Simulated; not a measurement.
# Quasiparticle gap of SiO (puckered monolayer (GeS type))

Wanted: the fundamental gap of SiO (puckered monolayer (GeS type)) with a many-body correction, and what it costs.

Program: an electronic-structure code. Level of theory: PBE, then G0W0 on it, plane waves, PAW. Results are calculated unless marked as measured.

## 1. The structure

The cell holds 4 atoms: 2 Si and 2 O. Its edges and angles: a = 4.509 Å, b = 2.686 Å, c = 27.400 Å, α = 90.0°, β = 90.0°, γ = 90.0°. Vacuum lies along c.

The structure was relaxed with PBE. The runs that relaxed it are not among those shown. The Coulomb interaction is cut off across the vacuum.

## 2. The PBE band structure

The cheap functional maps the bands first; the places of the edges decide which points the dearer methods must see.

This step: DFT, PBE, plane waves, PAW; PAW set soft_1.

Input file input.yaml:

```yaml
crystal:
  lattice:
    - [4.5089660309, 0.0, 0.0]
    - [0.0, 2.6859207781, 0.0]
    - [0.0, 0.0, 27.4]
  atoms:
    - { symbol: Si, position: [0.1910117887, 0.0, 0.5381102152] }
    - { symbol: O, position: [0.4089882113, 0.5, 0.510104564] }
    - { symbol: Si, position: [0.6910117887, 0.5, 0.4618897848] }
    - { symbol: O, position: [-0.0910117887, 0.0, 0.489895436] }
  periodic: [true, true, false]
kpoints:
  mp_grid: { grid: [4, 8, 1] }
  band_path:
    path: [[0, 0, 0], [0.5, 0, 0], [0.5, 0.5, 0], [0, 0.5, 0], [0, 0, 0]]
    npoints: 10
hamiltonian:
  xc: pbe
  pseudopotentials: { kind: paw, paw: { folder: soft_1 } }
scf:
  occupations: { method: fermi_dirac, width: 0.02 }
  n_extra_bands: 5
output:
  eigenvalues: true
  write_density: true
  write_potential: true
  elf: true
  volumetric_format: npy
```

On the command line:

```
dft run input.yaml --threads 4 --pin off --max-ram 17510MiB --backend cpu --events-out ev --progress --plain --runs-dir out
```

Numbers of over 12 decimals in the logs are rounded to 6 here.

The log of the run:

```text
scf.n_extra_bands = 5 over 10 filled bands (N_el = 20.0): the run solves 15 bands
Engine: dft, aarch64-unknown-linux-gnu
Pseudopotentials: kind: paw
Pseudopotential: Si, paw, valence charge 4, recommended cutoff 420 eV (normal), soft_1/Si.paw
Pseudopotential: O, paw, valence charge 6, recommended cutoff 420 eV (normal), soft_1/O.paw
Functional definition: PBE
  parameter kappa = 0.804
  parameter beta = 0.066725
  exchange = pbe_x(kappa = kappa, mu = beta*pi^2/3)
  correlation = pbe_c(beta = beta)
Crystal: 4 atoms, lattice volume = 331.834 Å³
Basis set: ecut = 420 eV, 6533 PW (Γ)
Bands: 15, of which v1, the nominal top of the filled ones, is band 10 counted from 1 (9 counted from 0)
Symmetry: 4 space group operations
Space group: Pmn21 (ITA 31), of the structure as read, at distance tolerance 6.9e-5 Å
k-points: 15 of 32 (time reversal used)
Non-local potential: Si, projectors of the file, l = 0: 2, l = 1: 2, l = 2: 1
Non-local potential: O, projectors of the file, l = 0: 2, l = 1: 2, l = 2: 1
PAW form: soft (Blöchl's): semilocal exchange-correlation on the pseudo side does not see the compensation charge
PAW one-centre angular grid: Si, 110 points (default); XC on 64 Gauss nodes
PAW one-centre angular grid: O, 110 points (default); XC on 64 Gauss nodes
Initial density: superposition of atomic densities (neutral atoms: chi_scale 0, normalization atom)
Initial wavefunctions: pseudopotential atomic-orbital guess
Functional: x = pbe(κ = 0.804, μ = 0.219515), c = pbe(β = 0.066725)
SCF iter   1: F=—  HF=-2409.202977 eV  |F-HF|=—  |Δ(HF+E_count)|=         —  Δρ=5.36e-2  dr2=8.89e0  ethr=3.10e-3  ⟨swp⟩=13.6  Hψ=2360  notcnv=0
preconditioner: auto → Resta (q_TF=auto, 1.708 Å⁻¹)  ε∞=1.5  [insulator: Δε(μ)=1.419 eV  Ē_g=11.637 eV  σ=0.020 eV  W_gap=1.00  n_scr=32 (ndim 8)  ℏωp=8.2 eV  f_vac=0.754  D(μ)=0.00/eV (n_scr^D=0)  ε∞_Penn≈1.5  vacuum switching on, ρ_ref=9.8e-3 e/Å³]
SCF iter   2: F=—  HF=-2407.281674 eV  |F-HF|=—  |Δ(HF+E_count)|=    1.92e0  Δρ=3.07e-2  dr2=1.99e0  ethr=3.10e-3  ⟨swp⟩=5.1  Hψ=854  notcnv=0  defer=15
SCF iter   3: F=—  HF=-2406.819454 eV  |F-HF|=—  |Δ(HF+E_count)|=   4.62e-1  Δρ=8.21e-3  dr2=1.46e-1  ethr=3.10e-3  ⟨swp⟩=3.6  Hψ=678  notcnv=0  defer=15
SCF iter   4: F=—  HF=-2406.807940 eV  |F-HF|=—  |Δ(HF+E_count)|=   1.15e-2  Δρ=1.21e-3  dr2=5.78e-3  ethr=7.30e-4  ⟨swp⟩=2.8  Hψ=504  notcnv=0  defer=15
SCF iter   5: F=—  HF=-2406.807778 eV  |F-HF|=—  |Δ(HF+E_count)|=   1.63e-4  Δρ=3.28e-4  dr2=2.89e-4  ethr=2.89e-5  ⟨swp⟩=3.5  Hψ=520  notcnv=0  defer=15
SCF iter   6: F=—  HF=-2406.807831 eV  |F-HF|=—  |Δ(HF+E_count)|=   5.36e-5  Δρ=9.08e-5  dr2=2.79e-5  ethr=1.44e-6  ⟨swp⟩=3.1  Hψ=448  notcnv=0  defer=15
SCF iter   7: F=—  HF=-2406.807910 eV  |F-HF|=—  |Δ(HF+E_count)|=   7.85e-5  Δρ=1.75e-5  dr2=1.31e-6  ethr=1.39e-7  ⟨swp⟩=2.9  Hψ=394  notcnv=0  defer=15
SCF iter   8: F=-2406.807910 eV  HF=-2406.807910 eV  |F-HF|=5.86e-8  |Δ(HF+E_count)|=   5.54e-8  Δρ=4.22e-6  dr2=7.61e-8  ethr=5.00e-10  ⟨swp⟩=16.8  Hψ=1691  notcnv=0
SCF 1 converged in 8 iterations: F = -2406.807910 eV  dr2 = 7.61e-8
  greatest PAW one-centre occupation: 0.864 electrons in one spin orbital (limit 2), on the O atom at site 3 (counted from 0), in its partial waves of l = 0
NSCF: frozen V_eff on 41 k-points
WARN: The output density's exchange-correlation potential varies sharply where the density is thin. Do not read a vacuum level from v_tot or v_xc, or from such a field of the output density. On a cell that repeats whose density bears no net charge and no dipole along the vacuum's axis use v_es (v_loc + v_h of the components); under efield.dipole_correction with no amplitude use v_es + v_field, which holds any externa [...]
SCF converged after 8 iterations
Free energy (F): -2406.807910 eV
Harris-Foulkes:  -2406.807910 eV  (|F-HF|=5.86e-8)
Internal energy: -2406.807910 eV  (E = F + TS)
E sigma→0 (E₀):  -2406.807910 eV
Fermi energy:    -4.741850 eV
--- Per-component energies (eV) ---
  E_band       = -281.118625
  E_kinetic    = 420.993746
  E_local      = -18424.716826  (includes V_loc(G=0)·N_el)
  E_nonlocal   = 149.012210
  E_hartree    = 8970.138235
  E_xc         = -255.777523
  E_vxc        = -277.582630  (∫ρ·V_xc dr)
  E_paw        = -1347.519344  (= ΣΔE_a)
  E_vpaw       = -89.086576  (= ΣTr[D̂ρ^β])
  E_aug_tail   = 0.001632  (compensation charges beyond the density's cutoff)
  E_ewald      = 8081.059962
  E_smearing   = -0.000000  (= −TS)
  E_closure    = -0.000000  (closes the sum)
  Σ components = -2406.807910   (vs F -2406.807910, Δ=0.00e0)
--- Band table (eV; the first three rows and the last of 15) ---
  k-point 0: bands = [... 6 lower, -9.9436, -9.6773, -8.6991, -6.5628, -2.7494, -1.7653 (-1.7653°), -0.4218 (-0.4278°), -0.3516, ... 1 higher]
  k-point 1: bands = [... 6 lower, -10.8325, -9.4185, -8.5823, -6.4309, -2.2368, -1.5889 (-1.5889°), -0.1091 (-0.1147°), -0.0920, ... 1 higher]
  k-point 2: bands = [... 6 lower, -11.3144, -9.3002, -8.0134, -6.0839, -2.0092, -1.1405, 0.1649 (0.1647°), 0.3372, ... 1 higher]
  k-point 14: bands = [... 6 lower, -9.6708, -9.6708, -5.8450, -5.8450, -3.4313, -3.4313, -0.3208, -0.3208, ... 1 higher]
  ° read free of the cell's end (the report's vacuum.weakly_bound_levels)
```

It took 5.7 s on 4 threads of Arm Neoverse V1, shared host; peak memory 0.5 GiB; 22 s of CPU time.

Reading the cycles: dr2 is the Hartree energy of the density residual (eV), the measure of convergence; HF is the Harris–Foulkes estimate of the energy, which meets the free energy F at convergence.

This step gave:

```
filled bands                    : 10
gap                             : 1.407 eV
valence top at                  : k = (0.000, 0.450, 0.000)
conduction bottom at            : Y
least direct gap                : 1.427 eV
cell height                     : 27.4 Å
thickness between outer atoms   : 2.088 Å
ionisation potential (top face) : 5.420 eV
electron affinity (top face)    : 4.013 eV
```

The gap is indirect, with the least direct gap 0.020 eV higher.

The electronic bands at the labelled points (eV, zero at the top of the highest nominally filled band):

| point | band 7 | band 8 | band 9 | band 10 | band 11 | band 12 | band 13 | band 14 |
| --- | --- | --- | --- | --- | --- | --- | --- | --- |
| Γ | -4.52 | -4.26 | -3.28 | -1.14 | 2.67 | 3.65 | 5.00 | 5.07 |
| halfway | -4.44 | -4.27 | -3.35 | -1.50 | 2.48 | 3.66 | 4.38 | 5.47 |
| X | -4.86 | -4.86 | -2.46 | -2.46 | 2.75 | 2.75 | 5.67 | 5.67 |
| halfway | -4.43 | -4.43 | -1.72 | -1.72 | 3.46 | 3.46 | 5.14 | 5.14 |
| S | -4.25 | -4.25 | -0.43 | -0.43 | 1.99 | 1.99 | 5.10 | 5.10 |
| halfway | -4.36 | -4.36 | -0.25 | -0.25 | 1.67 | 1.67 | 5.82 | 5.82 |
| Y | -4.47 | -4.47 | -0.05 | -0.05 | 1.41 | 1.41 | 6.58 | 6.58 |
| halfway | -5.89 | -3.88 | -2.59 | -0.66 | 3.41 | 4.28 | 5.58 | 5.76 |
| Γ | -4.52 | -4.26 | -3.28 | -1.14 | 2.67 | 3.65 | 5.00 | 5.07 |

Electrostatic potential energy in the ca plane at fractional y = 0.000, with atoms of Si and O within 0.2 Å of it. With pseudopotentials it is smooth inside the atoms' cores, unlike the true potential.

Ten even steps from '0' (-34 eV) to '9' (0 eV), each cell a mean:
```
99999999999999999999850005778999999999999999
99999999999999999999850006899999999999999999
99999999999999999998874258999999999999999999
99999999999999999998877889999999999999999999
99999999999999999998877889999999999999999999
99999999999999999999888888888999999999999999
99999999999999999999998887667899999999999999
99999999999999999999999874114799999999999999
99999999999999999999999850000589999999999999
99999999999999999999999840350489999999999999
99999999999999999999998750000689999999999999
99999999999999999999982024225899999999999999
```
Columns run along c (16.0 Å, from fractional 0.18 to 0.77 of the cell; values clipped at the 3rd and 97th percentile), rows up along a (4.5 Å). Atoms in or near the plane, at fractional coordinates: Si at (0.54, 0.19), O at (0.49, 0.91).

ELF in the ca plane at fractional y = 0.000, with atoms of Si and O within 0.2 Å of it. It is the smooth field of the valence electrons, not physical close to the nuclei.

Ten even steps from '0' (0.00) to '9' (0.99), each cell a mean:
```
00000000000000000001377477447998520000000000
00000000000000000011266577313554200000000000
00000000000000001122236775200000000000000000
00000000000000001244323431000000000000000000
00000000000000001245531000000000000000000000
00000000000000001234420000001221100000000000
00000000000000000122210001124666410000000000
00000000000000000000000011237998741000000000
00000000000000000000000011258999852000000000
00000000000000000000011222489999862000000000
00000000000000000000256665479999852000000000
00000000000000000001478887569999741000000000
```
Columns run along c (16.0 Å, from fractional 0.18 to 0.77 of the cell), rows up along a (4.5 Å). Atoms in or near the plane, at fractional coordinates: Si at (0.54, 0.19), O at (0.49, 0.91).

## 3. One-shot GW

Now the one-shot GW correction: screening in the RPA, then the self-energy of the levels asked for. This step takes PAW set soft_1 files.

This step: G0W0 on PBE, plane waves, PAW; PAW set soft_1.

input.yaml, the sections that differ from step 2:

```yaml
kpoints:
  mp_grid: { grid: [4, 6, 1] }
scf:
  occupations: { method: fixed }
  convergence: { dr2_threshold: 1.0e-10 }
gw:
  n_empty_bands: 643
  ecut_chi: 90.0
  qp_bands: [v2, c2]
  qp_kpoints: band_edges
  screening: { model: contour_deformation }
# crystal, hamiltonian: as in step 2
# output: removed
```

The log of the run:

```text
[...]
Crystal: 4 atoms, lattice volume = 331.834 Å³
Basis set: ecut = 420 eV, 6533 PW (Γ)
Bands: 14, of which v1, the nominal top of the filled ones, is band 10 counted from 1 (9 counted from 0)
Symmetry: 4 space group operations
[...]
k-points: 12 of 24 (time reversal used)
[...]
SCF iter   1: F=—  HF=-2409.184689 eV  |F-HF|=—  |Δ(HF+E_count)|=         —  Δρ=5.35e-2  dr2=8.87e0  ethr=3.10e-3  ⟨swp⟩=6.9  Hψ=1196  notcnv=0  defer=24
[...]
SCF iter  10: F=-2406.794218 eV  HF=-2406.794218 eV  |F-HF|=9.55e-12  |Δ(HF+E_count)|=  9.41e-11  Δρ=6.45e-8  dr2=1.11e-11  ethr=1.00e-12  ⟨swp⟩=13.6  Hψ=1207  notcnv=0
SCF 1 converged in 10 iterations: F = -2406.794218 eV  dr2 = 1.11e-11
[...]
NSCF: frozen V_eff on 12 k-points
G₀W₀ screening: q 1/12
[... further progress lines ...]
SCF converged after 10 iterations
Free energy (F): -2406.794218 eV
[...]
Internal energy: -2406.794218 eV  (E = F + TS)
E sigma→0 (E₀):  -2406.794218 eV
Fermi energy:    -5.466654 eV
[...]
--- Band table (eV; the first three rows and the last of 12) ---
  k-point 0: bands = [... 6 lower, -9.9419, -9.6757, -8.6973, -6.5603, -2.7457, -1.7632 (-1.7632°), -0.4211, -0.3485]
  k-point 1: bands = [... 6 lower, -11.3319, -9.3386, -8.4663, -6.3316, -1.9058, -1.5663, -0.0459, 0.1281]
  k-point 2: bands = [... 6 lower, -10.8243, -9.4006, -7.2498, -5.7887, -2.9276, -1.3907, -0.2414, 0.7062]
  k-point 11: bands = [... 6 lower, -9.6697, -9.6697, -5.8414, -5.8414, -3.4291, -3.4291, -0.3175, -0.3175]
  ° read free of the cell's end (the report's vacuum.weakly_bound_levels)
--- G₀W₀: contour deformation, 7 samples at zero and on the imaginary axis and 1 off it, 24 q-points, 643 empty bands' worth ---
  eigenvalues of the whole cell's RPA ε∞ on this k-mesh (on a slab, of 1 + 4πα/V) = 1.1485, 1.9008, 4.5265; static W/v taken at q = 0 is 0.541407
  bands read: the sum over 653 bands ends inside a degenerate multiplet in 6 slots, whose members it reads at an even weight; the widest, k=3: bands 653 to 654 (counted from 1) at 1/2 each
  gw.qp_kpoints: band_edges: 7 of 12 stored k-points solved, in 1 pass; an edge of the gap read off the rows below is read off those points alone
    valence top: of the k-points left out ik 6 came nearest to being solved in a further pass, in band 10 (counted from 1, as in the quasiparticle table): it holds the edge there only if its correction is more favourable than any solved in that band by at least 0.464 eV; those differ by 0.138 eV
    conduction bottom: of the k-points left out ik 6 came nearest to being solved in a further pass, in band 11 (counted from 1, as in the quasiparticle table): it holds the edge there only if its correction is more favourable than any solved in that band by at least 1.137 eV; those differ by 0.144 eV
  `?` marks the rows in doubt; gw_qp.tsv's column doubts and the gw_qp event give each row's grounds
    ik  band        ε_KS         Σx   Σc(E_QP)       V_xc       Z   E_QP_lin       E_QP  E_QP is
     0     9     -8.6973   -23.9654     4.6490   -18.7394  0.6186    -9.2950    -9.2744  root
     0    10     -6.5603   -17.8627     2.7281   -14.5290  0.6487    -7.1985    -7.1659  root
     0    11     -2.7457    -6.5108    -4.2029   -11.2926  0.6783    -2.1361    -2.1668  root
     0    12     -1.7632    -5.8614    -3.2939    -9.6601  0.7122    -1.2374    -1.2585  root
     2     9     -7.2498   -16.4289     2.3506   -13.5767  0.5965    -7.7909    -7.7514  root ?
     2    10     -5.7887   -16.7984     1.8487   -14.3941  0.6587    -6.3690    -6.3444  root
     2    11     -2.9276    -7.9086    -3.9138   -12.3543  0.6651    -2.3713    -2.3956  root
     2    12     -1.3907    -8.7560    -4.3369   -13.5615  0.6019    -0.8953    -0.9221  root
     3     9     -5.4667   -15.3803     1.1487   -13.6577  0.6625    -6.0664    -6.0405  root
     3    10     -5.4667   -15.3803     1.1487   -13.6577  0.6625    -6.0664    -6.0405  root
     3    11     -4.0114    -9.0408    -3.0985   -12.6590  0.6810    -3.4721    -3.4917  root
     3    12     -4.0114    -9.0408    -3.0985   -12.6590  0.6810    -3.4721    -3.4917  root
     4     9     -8.7700   -19.8272     3.9673   -15.4472  0.5302    -9.1932    -9.1827  root ?
     4    10     -6.9150   -17.8186     2.7843   -14.4447  0.6344    -7.5406    -7.5046  root
     4    11     -2.9335    -6.2045    -3.7419   -10.4783  0.6921    -2.3791    -2.4016  root
     4    12     -1.7572    -5.7941    -3.7346    -9.9800  0.6570    -1.2747    -1.3058  root
     7     9     -5.6685   -15.3438     1.0171   -13.8205  0.6592    -6.1956    -6.1747  root
     7    10     -5.6685   -15.3438     1.0171   -13.8205  0.6592    -6.1956    -6.1747  root
     7    11     -3.7507    -9.2808    -2.9674   -12.7070  0.6749    -3.2758    -3.2919  root
     7    12     -3.7507    -9.2808    -2.9674   -12.7070  0.6749    -3.2758    -3.2919  root
     8     9     -7.8821   -17.6165     3.1170   -14.0139  0.5708    -8.4101    -8.3677  root ?
     8    10     -7.8821   -17.6165     3.1170   -14.0139  0.5708    -8.4101    -8.3677  root ?
     8    11     -2.6640    -6.4571    -3.4750   -10.4419  0.6891    -2.1323    -2.1543  root
     8    12     -2.6640    -6.4571    -3.4750   -10.4419  0.6891    -2.1323    -2.1543  root
    11     9     -5.8414   -15.5767     1.0341   -14.0747  0.6550    -6.3281    -6.3093  root
    11    10     -5.8414   -15.5767     1.0341   -14.0747  0.6550    -6.3281    -6.3093  root
    11    11     -3.4291    -9.5914    -2.9713   -12.9981  0.6628    -2.9768    -2.9937  root
    11    12     -3.4291    -9.5914    -2.9713   -12.9981  0.6628    -2.9768    -2.9937  root
```

The job ended after 11 min (4 threads; peak memory 6.4 GiB; 43 min of CPU time).

Numbers from this step:

```yaml
bands_summed: 653
plane_waves_in_the_screening_matrix: 617
q_points_in_the_mesh: 24
g0w0_gap_on_the_mesh: 2.549 eV
k_of_the_valence_top: 0, -0.5, 0
k_of_the_conduction_bottom: 0, -0.5, 0
starting_gap_on_the_mesh: 1.455 eV
z_at_the_valence_top: 0.6625
z_at_the_conduction_bottom: 0.6810
least_direct_g0w0_gap_on_the_computed_points: 2.549 eV
```

The gap on the mesh goes from 1.46 eV to 2.55 eV, a correction of +1.09 eV. Between the two edge states, bare exchange in place of the xc potential would open the gap by 5.34 eV, and correlation takes back 4.25 eV. The start differs from the 1.41 eV found before because this mesh misses an edge.

Limits: finite bands, cutoff and mesh; coarse mesh for a sheet. v1 is the top filled band, c1 the lowest empty one. Levels before and after the correction, in eV, zero at the valence-band top of each column:

|  | conduction bottom | valence top |
| --- | --- | --- |
| Kohn-Sham | 1.46 | 0.00 |
| G0W0 | 2.55 | 0.00 |

|  | level | occupation | energy (eV) |
| --- | --- | --- | --- |
| Kohn-Sham | (0 -0.5 0) v2-v1 | 2 | 0.000 |
| Kohn-Sham | (0 -0.5 0) c1-c2 | 0 | 1.455 |
| G0W0 | (0 -0.5 0) v2-v1 | 2 | 0.000 |
| G0W0 | (0 -0.5 0) c1-c2 | 0 | 2.549 |

The parts of the quasiparticle energy at the two band edges (eV; QP = start + Σx + Σc − Vxc):

| run | edge | start | Σx | Σc | Vxc | Z | QP |
| --- | --- | --- | --- | --- | --- | --- | --- |
| G0W0 | valence top | -5.47 | -15.38 | 1.15 | -13.66 | 0.66 | -6.04 |
| G0W0 | conduction bottom | -4.01 | -9.04 | -3.10 | -12.66 | 0.68 | -3.49 |

The mesh misses an edge: the PBE gap is 1.46 eV on it and 1.41 eV over path and its own mesh together. Taking the shift of +1.09 eV as rigid gives 2.50 eV for the zone.

## 4. Outcome

| Property | Result |
| --- | --- |
| PBE gap | 1.41 eV, indirect (only 20 meV under the direct gap) |
| G0W0 gap on the mesh | 2.55 eV, from k = (0.000, -0.500, 0.000) to k = (0.000, -0.500, 0.000) |
| G0W0 gap over the zone (rigid shift) | 2.50 eV |
| GW settings | 4×6×1 mesh, 643 empty bands, screening to 90 eV, PAW set soft_1 files |
| known limits | not at the basis limit; coarse mesh for a sheet |

G0W0 changes the gap by +1.09 eV, from 1.46 eV to 2.55 eV on the mesh: the valence edge shifts by −0.57 eV and the conduction edge by +0.52 eV on the run's own scale; in a sheet such absolute shifts are far from their band limit. Z is 0.66 and 0.68 at the edges. The GW step took 11 min, about 116 times the 5.7 s of the PBE step. The run is at finite bands, cutoff and mesh; with a second rung (309 bands and 54 eV gave 2.50 eV, 653 bands and 90 eV 2.55 eV), a line in one over the bands estimates the limit at 2.59 eV on this mesh. The mesh in the plane is coarse for a sheet; gap and any exciton binding can still move on denser ones.

[Paths, hosts, dates, memory and timing lines, banners, echoed tables and standing remarks are left out of the program output.]

[Logs are printed without paths, hosts, clocks, repeated set-up lines and the standing remarks that a program may print on its own settings, such as how far it seeks lower states.]

[Runs of the session that timed out or met a known fault of the program may be left out.]

[Cells called generated may have been cut or substituted from an entry of the Crystallography Open Database or the Materials Project.]

[Hosts, paths, dates, database ids (printed as entryN), source tags and the programs' standing remarks are cut or masked in the printed files.]
